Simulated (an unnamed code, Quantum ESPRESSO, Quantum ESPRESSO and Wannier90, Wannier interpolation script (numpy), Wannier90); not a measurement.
## free-standing square Ru monolayer, spacing 2.74 A: intrinsic Hall effects

Wanted: a Wannier model of free-standing square Ru monolayer, spacing 2.74 A with spin–orbit coupling, checked against the run, and its Hall response.

Main program and level: Quantum ESPRESSO and Wannier90; PBEsol, plane waves, spinors with spin–orbit coupling; Wannier interpolation.

### Step 1. Starting point

The cell holds 1 atom: 1 Ru. Its edges and angles: a = 2.740 Å, b = 2.740 Å, c = 14.000 Å, α = 90.0°, β = 90.0°, γ = 90.0°. model lattice. Vacuum lies along c.

As a file:

```cif
data_structure
_symmetry_space_group_name_H-M 'P 1'
_symmetry_Int_Tables_number 1
_cell_length_a 2.7400
_cell_length_b 2.7400
_cell_length_c 14.0000
_cell_angle_alpha 90.000
_cell_angle_beta 90.000
_cell_angle_gamma 90.000
_cell_volume 105.11
loop_
_atom_site_label
_atom_site_type_symbol
_atom_site_fract_x
_atom_site_fract_y
_atom_site_fract_z
_atom_site_occupancy
Ru1 Ru 0.00000 0.00000 0.50000 1
```

 

### Step 2. SCF on spinors

Without spin–orbit coupling the anomalous Hall conductivity of a collinear magnet vanishes, so the run uses two-component states. It also sets the energy scale for the windows of the Wannier step. With the coupling on, the direction of the moments lowers the symmetry and decides which components may be finite.

Starting order: parallel moments, majority spin along (0.00, 0.00, 1.00).

The input, scf.in:

```
&control
  calculation = 'scf', prefix = 'w', outdir = './tmp', pseudo_dir = './pseudo'
/
&system
  ibrav = 0, nat = 1, ntyp = 1
  ecutwfc = 71
  occupations = 'smearing', smearing = 'fd', degauss = 0.003675
  nbnd = 29
  noncolin = .true., lspinorb = .true.
  starting_magnetization(1) = 0.141, angle1(1) = 0.0000, angle2(1) = 0.0000
/
&electrons
  conv_thr = 1e-09, mixing_beta = 0.4, mixing_mode = 'plain', electron_maxstep = 100
/
CELL_PARAMETERS angstrom
 2.74000000 0.00000000 0.00000000
 0.00000000 2.74000000 0.00000000
 0.00000000 0.00000000 14.00000000
ATOMIC_SPECIES
 Ru 1.0 Ru.upf
ATOMIC_POSITIONS crystal
 Ru 0.00000000 0.00000000 0.50000000
K_POINTS automatic
 8 8 1 0 0 0
```

Started as:

```console
$ OMP_NUM_THREADS=1 mpirun -n 2 pw.x -nk 2 -in scf.in > scf.out
```

What it wrote:

```text
[excerpt: banner, timings and solver notes left out]
Program PWSCF v.7.5 starts
     bravais-lattice index     =            0
     lattice parameter (alat)  =       5.1778  a.u.
     unit-cell volume          =     709.2931 (a.u.)^3
     number of atoms/cell      =            1
     number of atomic types    =            1
     number of electrons       =        16.00
     number of Kohn-Sham states=           29
     kinetic-energy cutoff     =      71.0000  Ry
     charge density cutoff     =     284.0000  Ry
     scf convergence threshold =      1.0E-09
     mixing beta               =       0.4000
     number of iterations used =            8  plain     mixing
     Exchange-correlation= PBESOL
                           (   1   4  10   8   0   0   0)
     Noncollinear calculation with spin-orbit
     celldm(1)=   5.177850  celldm(2)=   0.000000  celldm(3)=   0.000000
     celldm(4)=   0.000000  celldm(5)=   0.000000  celldm(6)=   0.000000
     crystal axes: (cart. coord. in units of alat)
               a(1) = (   1.000000   0.000000   0.000000 )
               a(2) = (   0.000000   1.000000   0.000000 )
               a(3) = (   0.000000   0.000000   5.109489 )
     reciprocal axes: (cart. coord. in units 2 pi/alat)
               b(1) = (  1.000000  0.000000  0.000000 )
               b(2) = (  0.000000  1.000000  0.000000 )
               b(3) = (  0.000000  0.000000  0.195714 )
     PseudoPot. # 1 for Ru read from file:
     ./pseudo/Ru.upf
     Pseudo is Norm-conserving + core correction, Zval = 16.0
     Generated using ONCVPSP code by D. R. Hamann
     atomic species   valence    mass     pseudopotential
     Ru               16.00     1.00000     Ru( 1.00)
     16 Sym. Ops., with inversion, found
   Cartesian axes
     site n.     atom                  positions (alat units)
         1        Ru     tau(   1) = (   0.0000000   0.0000000   2.5547445  )
     number of k points=    15  Fermi-Dirac smearing, width (Ry)=  0.0037
                       cart. coord. in units 2pi/alat
        k(    1) = (   0.0000000   0.0000000   0.0000000), wk =   0.0156250
        k(    2) = (   0.0000000   0.1250000   0.0000000), wk =   0.0625000
        k(    3) = (   0.0000000   0.2500000   0.0000000), wk =   0.0625000
        k(    4) = (   0.0000000   0.3750000   0.0000000), wk =   0.0625000
        k(    5) = (   0.0000000  -0.5000000   0.0000000), wk =   0.0312500
        k(    6) = (   0.1250000   0.1250000   0.0000000), wk =   0.0625000
        k(    7) = (   0.1250000   0.2500000   0.0000000), wk =   0.1250000
        k(    8) = (   0.1250000   0.3750000   0.0000000), wk =   0.1250000
[... cut ...]
          k = 0.2500-0.5000 0.0000 (  7174 PWs)   bands (ev):
   -73.9015 -72.5562 -45.9535 -45.6593 -42.9455 -42.4959 -41.7010 -41.6726
    -4.0668  -3.8270  -3.1206  -2.6828  -2.5409  -2.5140  -1.7143  -1.4983
    -1.0968  -0.1561   3.1068   3.5549   4.5287   5.3530   6.4834   7.4058
     8.2627   8.5027   9.3544   9.4088   9.5961
          k = 0.3750 0.3750 0.0000 (  7202 PWs)   bands (ev):
   -73.8925 -72.5469 -45.9770 -45.6696 -42.9883 -42.5017 -41.7575 -41.6750
    -4.6182  -3.7138  -3.4429  -3.1896  -2.2946  -2.0512  -1.8057  -0.6599
    -0.2528   0.1688   2.2686   2.8360   6.6832   7.2806   7.4267   7.8873
     8.8402   8.9230  10.1925  10.3240  10.4379
          k = 0.3750-0.5000 0.0000 (  7200 PWs)   bands (ev):
   -73.8861 -72.5402 -45.9963 -45.6782 -43.0174 -42.5144 -41.7869 -41.6745
    -4.8829  -3.9771  -3.5837  -3.2035  -2.2896  -2.0921  -1.8050  -0.1404
    -0.0881   0.7908   4.6290   5.0393   5.0761   5.6880   8.1952   9.1914
     9.2133   9.4055  10.7609  10.8448  10.8766
          k =-0.5000-0.5000 0.0000 (  7156 PWs)   bands (ev):
   -73.8796 -72.5335 -46.0148 -45.6864 -43.0462 -42.5247 -41.8180 -41.6741
    -5.1728  -4.2736  -3.5352  -3.3980  -2.2236  -2.0397  -1.9404   0.0241
     0.9146   1.8864   5.2651   5.6835   5.6839   6.1042   9.4996   9.7022
     9.8782   9.9738  10.7659  10.7844  10.8237
     the Fermi energy is    -1.2327 ev
!    total energy              =    -201.76866398 Ry
     estimated scf accuracy    <          5.1E-10 Ry
     smearing contrib. (-TS)   =      -0.00099236 Ry
     internal energy E=F+TS    =    -201.76767162 Ry
     The total energy is F=E-TS. E is the sum of the following terms:
     one-electron contribution =    -475.65948277 Ry
     hartree contribution      =     235.84313962 Ry
     xc contribution           =     -33.66008454 Ry
     ewald contribution        =      71.70875606 Ry
     total magnetization       =    -0.00     0.00     2.04 Bohr mag/cell
     absolute magnetization    =     2.07 Bohr mag/cell
     convergence has been achieved in  13 iterations
     XML data file, charge density, pseudopotentials, collected wavefunctions
     Called by init_run:
     Called by electrons:
     Called by c_bands:
     Called by *egterg:
     Called by h_psi:
                                        0.00s GPU  (     456 calls)
     General routines
     Parallel routines
=------------------------------------------------------------------------------=
   JOB DONE.
=------------------------------------------------------------------------------=
=------------------------------------------------------------------------------=
   JOB DONE.
=------------------------------------------------------------------------------=
```

It took 68 s on 2 MPI ranks of Arm Neoverse V1, shared host; 2.3 min of CPU time.

Numbers from this step:

```yaml
fermi_energy: -1.233 eV
magnetization: 0, 0, 2.04 μB
absolute_magnetization: 2.07 μB
```

Spin moment in the sphere by atom:

```
atom  x (μB)  y (μB)  z (μB)  size
 Ru1    0.00    0.00    1.79  1.79
```

The run ends ferromagnetic, in the typed pattern.

### Step 3. States along a path

A path that lies mostly off the mesh serves as the test of the interpolation.

The input, bands.in:

```
&control
  calculation = 'bands', prefix = 'w', outdir = './tmp', pseudo_dir = './pseudo', verbosity = 'low'
/
&system
  ibrav = 0, nat = 1, ntyp = 1
  ecutwfc = 71
  occupations = 'smearing', smearing = 'fd', degauss = 0.003675
  nbnd = 29
  noncolin = .true., lspinorb = .true.
  starting_magnetization(1) = 0.141, angle1(1) = 0.0000, angle2(1) = 0.0000
/
&electrons
  conv_thr = 1e-09, mixing_beta = 0.4, mixing_mode = 'plain', electron_maxstep = 100, diago_full_acc = .true.
/
CELL_PARAMETERS angstrom
 2.74000000 0.00000000 0.00000000
 0.00000000 2.74000000 0.00000000
 0.00000000 0.00000000 14.00000000
ATOMIC_SPECIES
 Ru 1.0 Ru.upf
ATOMIC_POSITIONS crystal
 Ru 0.00000000 0.00000000 0.50000000
K_POINTS crystal_b
4
 0.00000000 0.00000000 0.00000000 10
 0.00000000 0.50000000 0.00000000 10
 0.50000000 0.50000000 0.00000000 10
 0.00000000 0.00000000 0.00000000 10
```

Started as:

```console
$ OMP_NUM_THREADS=1 mpirun -n 2 pw.x -nk 2 -in bands.in > bands.out
```

What it wrote:

```text
[excerpt: banner, timings and solver notes left out]
[banner, memory and clock lines left out]
     bravais-lattice index     =            0
     lattice parameter (alat)  =       5.1778  a.u.
     unit-cell volume          =     709.2931 (a.u.)^3
     number of atoms/cell      =            1
     number of atomic types    =            1
     number of electrons       =        16.00
     number of Kohn-Sham states=           29
     kinetic-energy cutoff     =      71.0000  Ry
     charge density cutoff     =     284.0000  Ry
     Exchange-correlation= PBESOL
[...]
-0.6793  -0.3761  -0.0154   0.2094   0.7164   0.9284   3.4539   3.5420
     4.5150   4.6084   5.1216   5.3076   8.0101
          k = 0.0000 0.0000 0.0000 (  7135 PWs)   bands (ev):
   -73.9681 -72.6257 -45.7497 -45.5782 -42.6267 -42.3424 -41.6705 -41.3784
    -5.6965  -5.2267  -4.8695  -4.1442  -3.3815  -1.8601  -1.4800  -1.4510
    -0.5843  -0.0830  -0.0550   0.1184   0.4641   0.8154   3.3574   3.4455
     4.4003   4.4875   5.0294   5.2172   7.8920
     XML data file, pseudopotentials, collected wavefunctions
                                        0.00s GPU  (     976 calls)
                                        0.00s GPU  (     976 calls)
```

The job ended after 80 s (2 MPI ranks).

### Step 4. States on the Wannier mesh

This interface needs every point of a uniform mesh, without symmetry, and many empty states for the outer window.

The input, nscf.in:

```
&control
  calculation = 'nscf', prefix = 'w', outdir = './tmp', pseudo_dir = './pseudo', verbosity = 'low'
/
&system
  ibrav = 0, nat = 1, ntyp = 1
  ecutwfc = 71
  occupations = 'smearing', smearing = 'fd', degauss = 0.003675
  nbnd = 89
  noncolin = .true., lspinorb = .true.
  starting_magnetization(1) = 0.141, angle1(1) = 0.0000, angle2(1) = 0.0000
  nosym = .true., noinv = .true.
/
&electrons
  conv_thr = 1e-09, mixing_beta = 0.4, mixing_mode = 'plain', electron_maxstep = 100, diago_full_acc = .true.
/
CELL_PARAMETERS angstrom
 2.74000000 0.00000000 0.00000000
 0.00000000 2.74000000 0.00000000
 0.00000000 0.00000000 14.00000000
ATOMIC_SPECIES
 Ru 1.0 Ru.upf
ATOMIC_POSITIONS crystal
 Ru 0.00000000 0.00000000 0.50000000
K_POINTS crystal
25
 0.0000000000 0.0000000000 0.0000000000 0.04000000
 0.0000000000 0.2000000000 0.0000000000 0.04000000
 0.0000000000 0.4000000000 0.0000000000 0.04000000
 ... (the rest of the uniform mesh)
```

Started as:

```console
$ OMP_NUM_THREADS=1 mpirun -n 2 pw.x -nk 2 -in nscf.in > nscf.out
```

What it wrote:

```text
[excerpt: banner, timings and solver notes left out]
[banner, memory and clock lines left out]
     bravais-lattice index     =            0
     lattice parameter (alat)  =       5.1778  a.u.
     unit-cell volume          =     709.2931 (a.u.)^3
     number of atoms/cell      =            1
     number of atomic types    =            1
     number of electrons       =        16.00
     number of Kohn-Sham states=           89
     kinetic-energy cutoff     =      71.0000  Ry
     charge density cutoff     =     284.0000  Ry
[...]
20.8175  21.1246  21.1967  21.4060  21.4942  21.5076  21.6534  21.6698
    21.7086  21.8768  22.6740  22.9133  23.6130  24.1154  24.2140  24.8430
    24.8627  25.2001  25.6858  25.9755  26.1454  26.4859  27.1603  27.2418
    27.4546  27.5183  28.3538  28.4444  28.7268  28.8092  29.0814  29.4151
    29.4594
     the Fermi energy is    -1.2173 ev
     (compare with:    -1.2327 eV, computed in scf)
     XML data file, pseudopotentials, collected wavefunctions
                                        0.00s GPU  (     669 calls)
                                        0.00s GPU  (     669 calls)
```

Run time: 4.8 min. Hardware: 2 MPI ranks; 9.7 min of CPU time.

### Step 5. Overlaps, projections and spin matrices

Overlaps between neighbouring points give spreads and the position operator; the spin matrices serve the spin current.

The input, pw2wan.in:

```
&inputpp
  outdir = './tmp', prefix = 'w', seedname = 'w'
  write_mmn = .true., write_amn = .true., write_spn = .true., spn_formatted = .true.
/
```

Started as:

```console
$ OMP_NUM_THREADS=1 mpirun -n 2 pw2wannier90.x -in pw2wan.in > pw2wannier90.out
```

What it wrote:

```text
[excerpt: banner, timings and solver notes left out]
[banner, memory and clock lines left out]
     Reading nscf_save data
     ./tmp/w.save/
     IMPORTANT: XC functional enforced from input :
     Exchange-correlation= PBESOL
                           (   1   4  10   8   0   0   0)
     Any further DFT definition will be discarded
     Please, verify this is what you really want
     Reading collected, re-writing distributed wavefunctions
      Spin CASE ( non-collinear )
  Wannier mode is: standalone
  -----------------
  *** Reading nnkp
  -----------------
[...]
0.000000    0.000000    2.554745  1  1  1    1.000000
[... cut ...]
  *** Compute  A projections
  Number of local k points =       25
  AMN calculated
  ---------------
  *** Compute  M
  ---------------
  Number of local k points =       25
  MMN calculated
  ------------------
  *** Compute  Spin
  ------------------
  Number of local k points =       25
  SPIN calculated
  *** Orbital terms are not computed
  *** SHC terms are not computed
  ----------------
  *** Write bands
  ----------------
  *** Plot info is not printed
  *** Parity info is not printed
  ------------
  *** Stop pp
  ------------
     Internal routines:
     Internal routines:
```

Run time: 39 s. Hardware: 2 MPI ranks; 79 s of CPU time.

### Step 6. Wannier90

The subspace is chosen for smoothness across the zone with the frozen states kept; with no localisation steps the functions are the projections of the trial orbitals on that subspace.

The input, w.win:

```
num_wann = 18
num_bands = 81
exclude_bands = 1-8
dis_win_max = 26.54
dis_froz_max = 1.77
dis_num_iter = 100
dis_conv_tol = 1e-7
dis_mix_ratio = 0.8
num_iter = 0
conv_tol = 1e-6
conv_window = 4
num_print_cycles = 50
guiding_centres = true
spinors = true
spn_formatted = true
write_u_matrices = true
begin projections
f=0.000000,0.000000,0.500000:s;p;d
end projections
begin unit_cell_cart
ang
 2.74000000 0.00000000 0.00000000
 0.00000000 2.74000000 0.00000000
 0.00000000 0.00000000 14.00000000
end unit_cell_cart
begin atoms_frac
Ru 0.00000000 0.00000000 0.50000000
end atoms_frac
mp_grid = 5 5 1
begin kpoints
 0.0000000000 0.0000000000 0.0000000000
 0.0000000000 0.2000000000 0.0000000000
 0.0000000000 0.4000000000 0.0000000000
 ... (the rest of the uniform mesh)
end kpoints
```

Started as:

```console
$ OMP_NUM_THREADS=1 mpirun -n 2 wannier90.x w > wannier90.out
```

What it wrote:

```text
[excerpt: banners, tables of k-points and intermediate centres left out]
                                    SYSTEM
                                    ------
                              Lattice Vectors (Ang)
                    a_1     2.740000   0.000000   0.000000
                    a_2     0.000000   2.740000   0.000000
                    a_3     0.000000   0.000000  14.000000
                   Unit Cell Volume:     105.10640  (Ang^3)
                        Reciprocal-Space Vectors (Ang^-1)
                    b_1     2.293133   0.000000   0.000000
                    b_2     0.000000   2.293133   0.000000
                    b_3     0.000000   0.000000   0.448799
 *----------------------------------------------------------------------------*
 |   Site       Fractional Coordinate          Cartesian Coordinate (Ang)     |
 +----------------------------------------------------------------------------+
 | ru   1   0.00000   0.00000   0.50000   |    0.00000   0.00000   7.00000    |
 *----------------------------------------------------------------------------*
                                ------------
                                K-POINT GRID
                                ------------
[... cut ...]
 Final State
  WF centre and spread    1  (  0.000000,  0.000000,  7.000000 )     2.28308001
  WF centre and spread    2  (  0.000000,  0.000000,  7.000000 )     2.33069583
  WF centre and spread    3  ( -0.000000, -0.000000,  7.000000 )     3.03433990
  WF centre and spread    4  ( -0.000000, -0.000000,  7.000000 )     2.68115688
  WF centre and spread    5  (  0.000000,  0.000000,  7.000000 )     2.68388579
  WF centre and spread    6  (  0.000000,  0.000000,  7.000000 )     2.75170311
  WF centre and spread    7  (  0.000000,  0.000000,  7.000000 )     2.68388579
  WF centre and spread    8  (  0.000000,  0.000000,  7.000000 )     2.75170311
  WF centre and spread    9  (  0.000000,  0.000000,  7.000000 )     0.87913545
  WF centre and spread   10  (  0.000000,  0.000000,  7.000000 )     0.95794412
  WF centre and spread   11  ( -0.000000, -0.000000,  7.000000 )     0.91255138
  WF centre and spread   12  ( -0.000000,  0.000000,  7.000000 )     0.97584321
  WF centre and spread   13  (  0.000000, -0.000000,  7.000000 )     0.91255138
  WF centre and spread   14  (  0.000000, -0.000000,  7.000000 )     0.97584321
  WF centre and spread   15  (  0.000000,  0.000000,  7.000000 )     0.77118067
  WF centre and spread   16  (  0.000000,  0.000000,  7.000000 )     0.77849452
  WF centre and spread   17  (  0.000000,  0.000000,  7.000000 )     0.86333633
  WF centre and spread   18  (  0.000000, -0.000000,  7.000000 )     0.90243975
  Sum of centres and spreads (  0.000000,  0.000000,126.000000 )    30.12977042
         Spreads (Ang^2)       Omega I      =    18.831591481
        ================       Omega D      =     0.000973976
                               Omega OD     =    11.297204964
    Final Spread (Ang^2)       Omega Total  =    30.129770421
 Writing checkpoint file w.chk... done
 *---------------------------------------------------------------------------*
 |                               PLOTTING                                    |
 *---------------------------------------------------------------------------*
 *===========================================================================*
 *===========================================================================*
 All done: wannier90 exiting
```

Wannier90's subspace iteration was stopped at its cap, which is common practice; the check of the interpolation is the first test of the model.

Numbers from this step:

* gauge-invariant spread: 18.83 Å²
* diagonal spread: 9.74e-4 Å²
* off-diagonal spread: 11.30 Å²
* total spread: 30.13 Å²

[end of part 1 of 3]

[Logs and program files are shortened in this print: banners, set-up blocks, solver, clock and traceback lines can be left out without a mark of their own.]

[Logs are printed without paths, hosts, clocks, repeated set-up lines and the standing remarks that a program may print on its own settings, such as how far it seeks lower states.]

[Hosts, paths, dates, database ids (printed as entryN), source tags and the programs' standing remarks are cut or masked in the printed files.]

[Where a cell is said to come from a database of computed structures, the database is the Materials Project.]

[Lattice constants of own cells that a recipe calls measured were typed without a cited source.]
